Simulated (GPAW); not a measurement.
# Local fields in the sheet polarisability of SnSe2 (1T monolayer)

Wanted: the sheet polarisability of SnSe2 (1T monolayer), with cost.

Program: GPAW 26.7.0. Level of theory: LDA and many-body steps on it, plane waves. Results are calculated unless marked as measured.

**1. Starting point**

The cell holds 3 atoms: 1 Sn and 2 Se. Its edges and angles: a = 3.767 Å, b = 3.767 Å, c = 14.100 Å, α = 90.0°, β = 90.0°, γ = 120.0°. Vacuum lies along c.

Structure file:

```cif
data_structure
_symmetry_space_group_name_H-M 'P 1'
_symmetry_Int_Tables_number 1
_cell_length_a 3.7666
_cell_length_b 3.7666
_cell_length_c 14.1000
_cell_angle_alpha 90.000
_cell_angle_beta 90.000
_cell_angle_gamma 120.000
_cell_volume 173.24
loop_
_atom_site_label
_atom_site_type_symbol
_atom_site_fract_x
_atom_site_fract_y
_atom_site_fract_z
_atom_site_occupancy
Sn1 Sn 0.00000 0.00000 0.50000 1
Se2 Se 0.33333 0.66667 0.61188 1
Se3 Se 0.66667 0.33333 0.38812 1
```

The structure was relaxed with LDA. The runs that relaxed it are not among those shown.

**2. Empty states on the mesh, 15×15×1 mesh, 230 bands**

This step: GPAW 26.7.0; DFT, LDA, plane waves, PAW.

The sums over transitions need many empty states on a uniform mesh; this step solves for them.

Contents of run.py:

```python
import json
import numpy as np
from gpaw.mpi import world
from gpaw import GPAW

calc = GPAW('gs.gpw').fixed_density(kpts={'size': (15, 15, 1), 'gamma': True},
    nbands=268,
    convergence={'bands': 230},
    txt='nscf.txt')
calc.write('full.gpw', mode='all')
res = {}
kpts = calc.get_ibz_k_points()
res['kpts'] = kpts
res['eigenvalues'] = [calc.get_eigenvalues(kpt=k) for k in range(len(kpts))]
res['n_electrons'] = calc.get_number_of_electrons()

if world.rank == 0:
    with open('result.json', 'w') as f:
        json.dump(res, f, default=lambda x: x.tolist())
```

The run is started by

```bash
$ mpirun -n 4 gpaw python run.py
```

Numbers of over 12 decimals in the logs are rounded to 6 here.

The log of the run:

```text
Diagonalizing LCAO Hamiltonian
Converting LCAO to pw mode
convergence criteria:
- Maximum integral of absolute [eigenst]ate change: 4e-08 eV^2 / valence electron
maximum number of iterations: 100

SCF iterations
|iter     |     time |      energy | eigst |  dens |
|iter:   1|  |             | +4.40 |       |
|iter:   2|  |             | +3.22 |       |
|iter:   3|  |             | +2.12 |       |
[...]
|iter:  15|  |             | -6.95 |       |
|iter:  16|  |             | -7.35 |       |
|iter:  17|  |             | -7.74c|       |
SCF steps: 17
  __  _  _
 | _ |_)|_||  |
 |__||  | ||/\| - 26.7.0

Input parameters:
  mode=PW(ecut=450.000000),
  convergence={'bands': 230},
  gpts=array([20, 20, 70]),
  kpts=MonkhorstPack(size=(15, 15, 1), gamma=True),
  maxiter=100,
  nbands=268,
  occupations=Occupations(name='fermi-dirac', width=0.001, fixmagmom=False),
  parallel={},
  xc=XC(name='LDA')
# Writing to full.gpw (mode='all')
  [... matrices ...]

timing:  # [seconds]
  Total: 0.133  # ━━━━━━━━━━━━━━━━━━━━━━━━━━━━━━━━━━━━━━━━━━━━━━━━━━━━━━━━━━━
```

The job ended after 4.5 min (4 MPI ranks of Arm Neoverse V1, shared host; peak memory 1.4 GiB; 18 min of CPU time).

This step gave:

| Item | Value |
| --- | --- |
| gap | 0.7114 eV |
| k of the valence top | 0.1333, 0, 0 |
| k of the conduction bottom | 0.4667, 0, 0 |
| least direct gap | 1.086 eV |
| k points computed | 27 |
| lowest point of the top converged band, above the valence top | 64.1704 eV |

On this mesh the gap is 0.711 eV.

**3. RPA response**

The response function is computed on a frequency grid, with local fields up to the given cutoff.

This step: linear response, RPA, on LDA, plane waves, PAW.

Contents of run.py:

```python
import json
import numpy as np
from gpaw.mpi import world
from gpaw.response.df import DielectricFunction

df = DielectricFunction('full.gpw',
    ecut=50,
    nbands=230,
    eta=0.2,
    frequencies={'type': 'nonlinear', 'domega0': 0.05, 'omega2': 10.0},
    intraband=False,
    truncation='2D',
    txt='df.txt')
res = {'optical': {}, 'eels': []}
for d in 'x':
    y0, y = df.get_polarizability(direction=d, xc='RPA', filename=None)
    res['optical'][d] = [y0.real, y0.imag, y.real, y.imag]
res['w'] = df.get_frequencies()
for q_c in [[0.0666666667, 0, 0], [0.2, 0, 0], [0.4666666667, 0, 0], [0.8, 0, 0], [1.2, 0, 0]]:
    res['eels'].append(df.get_eels_spectrum(q_c=q_c, xc='RPA', filename=None))

if world.rank == 0:
    with open('result.json', 'w') as f:
        json.dump(res, f, default=lambda x: x.tolist())
```

The run is started by

```bash
$ mpirun -n 4 gpaw python run.py
```

The log of the run:

```text
Using integrator: PointIntegrator
NonLinearFrequencyDescriptor(from 0.000 to 89.204 eV, 381 points)
Nonperiodic BCs:  [False False  True]
Using integrator: PointIntegrator
NonLinearFrequencyDescriptor(from 0.000 to 89.204 eV, 381 points)
Nonperiodic BCs:  [False False  True]

Calculating chi0 body with:
    Ground state adapter containing:
    Number of spins: 1
    Number of kpoints: 225
    Number of irreducible kpoints: 27
    Number of completely occupied states: 13
    Number of partially occupied states: 13
    Occupied states memory: 5.55419921875 M / cpu

    Linear response parametrization:
    q_c: [0.0, 0.0, 0.0]
    Number of frequency points: 381
    Planewave cutoff: 50.0
    Number of bands: 230
    Number of planewaves: 137
    Broadening (eta): 0.2
    comm.size: 4
    kncomm.size: 4
    blockcomm.size: 1

    Memory estimate of potentially large arrays:
        chi0_wGG: 109.115433 M / cpu
Integrating chi0 body.

Symmetries of q_c:
    Direct symmetries (Uq -> q): 12
    Indirect symmetries (TUq -> q): 0
In total 12 allowed symmetries.

  [... matrices ...]
27 groups of equivalent kpoints. 88.0% reduction.

Integral kind: spectral function

Calculating chi0 optical extensions with:
    Ground state adapter containing:
    Number of spins: 1
    Number of kpoints: 225
    Number of irreducible kpoints: 27
    Number of completely occupied states: 13
    Number of partially occupied states: 13
    Occupied states memory: 5.55419921875 M / cpu

    Linear response parametrization:
    Number of frequency points: 381
    Planewave cutoff: 50.0
    Number of bands: 230
    Number of planewaves: 137
    Broadening (eta): 0.2
Integrating chi0 head and wings.

Symmetries of q_c:
    Direct symmetries (Uq -> q): 12
    Indirect symmetries (TUq -> q): 0
In total 12 allowed symmetries.

  [... matrices ...]
27 groups of equivalent kpoints. 88.0% reduction.

Integral kind: spectral function wings

Calculating chi0 body with:
    Ground state adapter containing:
    Number of spins: 1
    Number of kpoints: 225
    Number of irreducible kpoints: 27
    Number of completely occupied states: 13
    Number of partially occupied states: 13
    Occupied states memory: 5.55419921875 M / cpu

    Linear response parametrization:
    q_c: [0.0666666667, 0.0, 0.0]
    Number of frequency points: 381
    Planewave cutoff: 50.0
    Number of bands: 230
    Number of planewaves: 135
    Broadening (eta): 0.2
    comm.size: 4
    kncomm.size: 4
    blockcomm.size: 1

    Memory estimate of potentially large arrays:
        chi0_wGG: 105.952835 M / cpu
Integrating chi0 body.

Symmetries of q_c:
    Direct symmetries (Uq -> q): 2
    Indirect symmetries (TUq -> q): 0
In total 2 allowed symmetries.

  [... matrices ...]
120 groups of equivalent kpoints. 46.666667% reduction.

Integral kind: spectral function

[... 4 further calls ...]
```

It took 3.1 min on 4 MPI ranks; peak memory 2.6 GiB.

Numbers from this step:

| Item | Value |
| --- | --- |
| static polarisability of the sheet (Å) | 4.858 |
| the same without local fields | 5.462 |

The static value is 4.86.

The Im polarisability of the sheet has structure finer than the step of the table below, so its rows give means over 1 eV, whole bins alone (the curve runs from 0 to 39.8 eV). Peaks (eV: height): xx, no local fields 3.6: 8.64, 4.4: 8.06; xx, local fields 3.6: 7.53, 4.4: 7.17.

RPA, broadening 0.2 eV. The Im polarisability of the sheet by photon energy; means over each step:

```csv
photon energy (eV),"xx, no local fields (Å)","xx, local fields (Å)"
1,0.502,0.473
2,2.24,2.03
3,5.97,4.95
4,7.49,6.60
5,5.74,4.94
6,4.47,4.09
7,2.25,2.47
8,1.96,1.58
9,1.77,1.55
10,1.02,0.976
11,0.815,0.726
12,0.642,0.584
13,0.511,0.457
14,0.382,0.391
15,0.293,0.327
16,0.226,0.260
17,0.175,0.183
18,0.150,0.173
19,0.119,0.159
20,0.107,0.144
21,0.0918,0.125
22,0.0849,0.122
23,0.0754,0.122
24,0.0595,0.102
25,0.0852,0.111
26,0.146,0.143
27,0.117,0.144
28,0.0584,0.0887
29,0.0466,0.0772
30,0.0453,0.0764
31,0.0456,0.0791
32,0.0453,0.0779
33,0.0378,0.0659
34,0.0342,0.0549
35,0.0319,0.0461
36,0.0319,0.0422
37,0.0300,0.0387
38,0.0286,0.0347
39,0.0255,0.0293
```

**4. RPA response, local-field cutoff (15×15×1 mesh, 230 bands, screening to 100 eV, broadening 0.2 eV)**

run.py: that of step 3 with these lines changed.

```diff
@@ -6,3 +6,3 @@
 df = DielectricFunction('full.gpw',
-    ecut=50,
+    ecut=100,
     nbands=230,
@@ -18,3 +18,3 @@
 res['w'] = df.get_frequencies()
-for q_c in [[0.0666666667, 0, 0], [0.2, 0, 0], [0.4666666667, 0, 0], [0.8, 0, 0], [1.2, 0, 0]]:
+for q_c in [[0.4666666667, 0, 0]]:
     res['eels'].append(df.get_eels_spectrum(q_c=q_c, xc='RPA', filename=None))
```

The run is started by

```bash
$ mpirun -n 4 gpaw python run.py
```

The log of the run:

```text
Using integrator: PointIntegrator
NonLinearFrequencyDescriptor(from 0.000 to 89.204 eV, 381 points)
Nonperiodic BCs:  [False False  True]
Using integrator: PointIntegrator
NonLinearFrequencyDescriptor(from 0.000 to 89.204 eV, 381 points)
Nonperiodic BCs:  [False False  True]

Calculating chi0 body with:
    Ground state adapter containing:
    Number of spins: 1
    Number of kpoints: 225
    Number of irreducible kpoints: 27
    Number of completely occupied states: 13
    Number of partially occupied states: 13
    Occupied states memory: 5.55419921875 M / cpu

    Linear response parametrization:
    q_c: [0.0, 0.0, 0.0]
    Number of frequency points: 381
    Planewave cutoff: 100.0
    Number of bands: 230
    Number of planewaves: 377
    Broadening (eta): 0.2
    comm.size: 4
    kncomm.size: 4
    blockcomm.size: 1

    Memory estimate of potentially large arrays:
        chi0_wGG: 826.280960 M / cpu
Integrating chi0 body.

Symmetries of q_c:
    Direct symmetries (Uq -> q): 12
    Indirect symmetries (TUq -> q): 0
In total 12 allowed symmetries.

  [... matrices ...]
27 groups of equivalent kpoints. 88.0% reduction.

Integral kind: spectral function

Calculating chi0 optical extensions with:
    Ground state adapter containing:
    Number of spins: 1
    Number of kpoints: 225
    Number of irreducible kpoints: 27
    Number of completely occupied states: 13
    Number of partially occupied states: 13
    Occupied states memory: 5.55419921875 M / cpu

    Linear response parametrization:
    Number of frequency points: 381
    Planewave cutoff: 100.0
    Number of bands: 230
    Number of planewaves: 377
    Broadening (eta): 0.2
Integrating chi0 head and wings.

Symmetries of q_c:
    Direct symmetries (Uq -> q): 12
    Indirect symmetries (TUq -> q): 0
In total 12 allowed symmetries.

  [... matrices ...]
27 groups of equivalent kpoints. 88.0% reduction.

Integral kind: spectral function wings

Calculating chi0 body with:
    Ground state adapter containing:
    Number of spins: 1
    Number of kpoints: 225
    Number of irreducible kpoints: 27
    Number of completely occupied states: 13
    Number of partially occupied states: 13
    Occupied states memory: 5.55419921875 M / cpu

    Linear response parametrization:
    q_c: [0.4666666667, 0.0, 0.0]
    Number of frequency points: 381
    Planewave cutoff: 100.0
    Number of bands: 230
    Number of planewaves: 396
    Broadening (eta): 0.2
    comm.size: 4
    kncomm.size: 4
    blockcomm.size: 1

    Memory estimate of potentially large arrays:
        chi0_wGG: 911.665283203125 M / cpu
Integrating chi0 body.

Symmetries of q_c:
    Direct symmetries (Uq -> q): 2
    Indirect symmetries (TUq -> q): 0
In total 2 allowed symmetries.

  [... matrices ...]
120 groups of equivalent kpoints. 46.666667% reduction.

Integral kind: spectral function
```

It took 1.7 min on 4 MPI ranks; peak memory 11 GiB.

Numbers from this step:

| Property | Result |
| --- | --- |
| static polarisability of the sheet (Å) | 4.774 |
| the same without local fields | 5.462 |

The static value is 4.77.

The Im polarisability of the sheet has structure finer than the step of the table below, so its rows give means over 2 eV, whole bins alone (the curve runs from 0 to 39.8 eV). Peaks (eV: height): xx, no local fields 3.6: 8.64, 4.4: 8.06; xx, local fields 3.6: 7.23, 4.4: 6.98.

RPA, broadening 0.2 eV. Table of Im polarisability of the sheet by photon energy; means over each step:

```csv
photon energy (eV),"xx, no local fields (Å)","xx, local fields (Å)"
2,2.43,2.08
4,7.26,6.11
6,4.11,3.85
8,1.95,1.75
10,1.10,1.03
12,0.654,0.589
14,0.388,0.389
16,0.228,0.260
18,0.149,0.170
20,0.105,0.142
22,0.0855,0.123
24,0.0654,0.106
26,0.134,0.140
28,0.0634,0.0962
30,0.0456,0.0772
32,0.0436,0.0756
34,0.0343,0.0550
36,0.0315,0.0424
38,0.0282,0.0345
```

**5. RPA response, fewer bands (15×15×1 mesh, 18 bands, screening to 50 eV, broadening 0.2 eV)**

run.py: that of step 4 with these lines changed.

```diff
@@ -6,4 +6,4 @@
 df = DielectricFunction('full.gpw',
-    ecut=100,
-    nbands=230,
+    ecut=50,
+    nbands=18,
     eta=0.2,
@@ -18,3 +18,3 @@
 res['w'] = df.get_frequencies()
-for q_c in [[0.4666666667, 0, 0]]:
+for q_c in []:
     res['eels'].append(df.get_eels_spectrum(q_c=q_c, xc='RPA', filename=None))
```

The run is started by

```bash
$ mpirun -n 4 gpaw python run.py
```

The log of the run:

```text
Using integrator: PointIntegrator
NonLinearFrequencyDescriptor(from 0.000 to 29.368 eV, 266 points)
Nonperiodic BCs:  [False False  True]
Using integrator: PointIntegrator
NonLinearFrequencyDescriptor(from 0.000 to 29.368 eV, 266 points)
Nonperiodic BCs:  [False False  True]

Calculating chi0 body with:
    Ground state adapter containing:
    Number of spins: 1
    Number of kpoints: 225
    Number of irreducible kpoints: 27
    Number of completely occupied states: 13
    Number of partially occupied states: 13
    Occupied states memory: 5.55419921875 M / cpu

    Linear response parametrization:
    q_c: [0.0, 0.0, 0.0]
    Number of frequency points: 266
    Planewave cutoff: 50.0
    Number of bands: 18
    Number of planewaves: 137
    Broadening (eta): 0.2
    comm.size: 4
    kncomm.size: 4
    blockcomm.size: 1

    Memory estimate of potentially large arrays:
        chi0_wGG: 76.180328 M / cpu
Integrating chi0 body.

Symmetries of q_c:
    Direct symmetries (Uq -> q): 12
    Indirect symmetries (TUq -> q): 0
In total 12 allowed symmetries.

  [... matrices ...]
27 groups of equivalent kpoints. 88.0% reduction.

Integral kind: spectral function

Calculating chi0 optical extensions with:
    Ground state adapter containing:
    Number of spins: 1
    Number of kpoints: 225
    Number of irreducible kpoints: 27
    Number of completely occupied states: 13
    Number of partially occupied states: 13
    Occupied states memory: 5.55419921875 M / cpu

    Linear response parametrization:
    Number of frequency points: 266
    Planewave cutoff: 50.0
    Number of bands: 18
    Number of planewaves: 137
    Broadening (eta): 0.2
Integrating chi0 head and wings.

Symmetries of q_c:
    Direct symmetries (Uq -> q): 12
    Indirect symmetries (TUq -> q): 0
In total 12 allowed symmetries.

  [... matrices ...]
27 groups of equivalent kpoints. 88.0% reduction.

Integral kind: spectral function wings
```

Run time: 5.5 s. Hardware: 4 MPI ranks; peak memory 1.9 GiB.

Numbers from this step:

| Item | Value |
| --- | --- |
| static polarisability of the sheet (Å) | 4.622 |
| the same without local fields | 5.127 |

**6. RPA response, scissors (15×15×1 mesh, 230 bands, screening to 50 eV, broadening 0.2 eV)**

run.py: that of step 5 with these lines changed.

```diff
@@ -7,3 +7,3 @@
     ecut=50,
-    nbands=18,
+    nbands=230,
     eta=0.2,
@@ -12,2 +12,3 @@
     truncation='2D',
+    eshift=1.5,
     txt='df.txt')
```

The run is started by

```bash
$ mpirun -n 4 gpaw python run.py
```

The log of the run:

```text
Using integrator: PointIntegrator
NonLinearFrequencyDescriptor(from 0.000 to 89.204 eV, 381 points)
Nonperiodic BCs:  [False False  True]
Using integrator: PointIntegrator
NonLinearFrequencyDescriptor(from 0.000 to 89.204 eV, 381 points)
Nonperiodic BCs:  [False False  True]

Calculating chi0 body with:
    Ground state adapter containing:
    Number of spins: 1
    Number of kpoints: 225
    Number of irreducible kpoints: 27
    Number of completely occupied states: 13
    Number of partially occupied states: 13
    Occupied states memory: 5.55419921875 M / cpu

[...]
Number of spins: 1
    Number of kpoints: 225
    Number of irreducible kpoints: 27
    Number of completely occupied states: 13
    Number of partially occupied states: 13
    Occupied states memory: 5.55419921875 M / cpu

    Linear response parametrization:
    Number of frequency points: 381
    Planewave cutoff: 50.0
    Number of bands: 230
    Number of planewaves: 137
    Broadening (eta): 0.2
Integrating chi0 head and wings.

Symmetries of q_c:
    Direct symmetries (Uq -> q): 12
    Indirect symmetries (TUq -> q): 0
In total 12 allowed symmetries.

  [... matrices ...]
27 groups of equivalent kpoints. 88.0% reduction.

Integral kind: spectral function wings
```

Elapsed: 22 s, on 4 MPI ranks; peak memory 2.2 GiB; 88 s of CPU time.

Numbers from this step:

- static polarisability of the sheet (Å): 3.535
- the same without local fields: 3.930

The static value is 3.53.

RPA, broadening 0.2 eV. Table of Im polarisability of the sheet by photon energy; read off at these points:

```csv
photon energy (eV),"xx, no local fields (Å)","xx, local fields (Å)"
0.0,0,0
1.0,0.0627,0.0560
2.0,0.192,0.174
3.0,1.20,1.14
4.0,3.65,3.19
5.0,8.96,7.47
5.8,7.98,7.06
6.0,7.62,6.89
7.0,4.91,3.90
8.0,3.30,3.71
9.0,1.78,1.72
10.0,2.20,1.75
11.0,1.37,1.36
12.0,0.857,0.796
13.0,0.760,0.697
14.0,0.587,0.530
15.0,0.449,0.418
16.0,0.319,0.366
17.0,0.256,0.304
18.0,0.197,0.241
19.0,0.173,0.173
20.0,0.134,0.178
21.0,0.119,0.157
22.0,0.0960,0.137
23.0,0.0925,0.132
24.0,0.0845,0.132
25.0,0.0630,0.119
26.0,0.0648,0.104
27.0,0.112,0.126
28.0,0.170,0.166
29.0,0.0759,0.111
30.0,0.0491,0.0809
31.0,0.0460,0.0793
32.0,0.0459,0.0810
33.0,0.0454,0.0794
34.0,0.0418,0.0771
35.0,0.0356,0.0619
36.0,0.0335,0.0522
37.0,0.0317,0.0449
38.0,0.0313,0.0422
39.0,0.0298,0.0379
```

**7. RPA response, unknown integration mode (15×15×1 mesh, 230 bands, screening to 30 eV, broadening 0.2 eV)**

run.py: that of step 6 with these lines changed.

```diff
@@ -6,3 +6,3 @@
 df = DielectricFunction('full.gpw',
-    ecut=50,
+    ecut=30,
     nbands=230,
@@ -12,3 +12,3 @@
     truncation='2D',
-    eshift=1.5,
+    integrationmode='gaussian',
     txt='df.txt')
```

The run is started by

```bash
$ mpirun -n 4 gpaw python run.py
```

The log of the run:

```text

--- the script ended with ---
ValueError: Integration mode "gaussian" not implemented.
```

Elapsed: 12 s, on 4 MPI ranks; peak memory 0.64 GiB.

The run stopped with an error after 12 s.

The program's words: ValueError: Integration mode "gaussian" not implemented.

The fault put into this input: unknown integration mode.

**8. The runs together**

Times are wall times on 4 MPI ranks of Arm Neoverse V1, shared host, good to a factor of about two.

The polarisability of a sheet is α = (ε − 1) L / 4π, with L the height of the cell, and does not depend on L.

```csv
run,static polarisability (Å),without local fields,time
RPA response,4.86,5.46,3.1 min
"RPA response, local-field cutoff (15×15×1 mesh, 230 bands, screening to 100 eV, broadening 0.2 eV)",4.77,5.46,1.7 min
"RPA response, fewer bands (15×15×1 mesh, 18 bands, screening to 50 eV, broadening 0.2 eV)",4.62,5.13,5.5 s
"RPA response, scissors (15×15×1 mesh, 230 bands, screening to 50 eV, broadening 0.2 eV)",3.53,3.93,22 s
```

**9. What came out**

```yaml
rpa_response: static polarisability (Å) 4.86
rpa_response_local_field_cutoff_15x15x1_mesh_230_bands_screening_to_100_ev_broadening_0p2_ev: static polarisability (Å) 4.77
rpa_response_fewer_bands_15x15x1_mesh_18_bands_screening_to_50_ev_broadening_0p2_ev: static polarisability (Å) 4.62
rpa_response_scissors_15x15x1_mesh_230_bands_screening_to_50_ev_broadening_0p2_ev: static polarisability (Å) 3.53
```

In words: In the optical limit the electronic static polarisability (Å) is 4.86, against 5.46 without local fields. RPA response, local-field cutoff (15×15×1 mesh, 230 bands, screening to 100 eV, broadening 0.2 eV): static polarisability (Å) = 4.77. RPA response, fewer bands (15×15×1 mesh, 18 bands, screening to 50 eV, broadening 0.2 eV): static polarisability (Å) = 4.62. RPA response, scissors (15×15×1 mesh, 230 bands, screening to 50 eV, broadening 0.2 eV): static polarisability (Å) = 3.53. ε(0) converges slowly with a Γ-centred mesh, and this one is not shown settled. Unless a shift is named, the levels are those of the density functional, and only a kernel with a long-range part can bind an exciton.

[Paths, hosts, dates, memory and timing lines, banners, echoed tables and standing remarks are left out of the program output.]

[Logs are printed without paths, hosts, clocks, repeated set-up lines and the standing remarks that a program may print on its own settings, such as how far it seeks lower states.]

[Runs of the session that timed out or met a known fault of the program may be left out.]

[Hosts, paths, dates, database ids (printed as entryN), source tags and the programs' standing remarks are cut or masked in the printed files.]
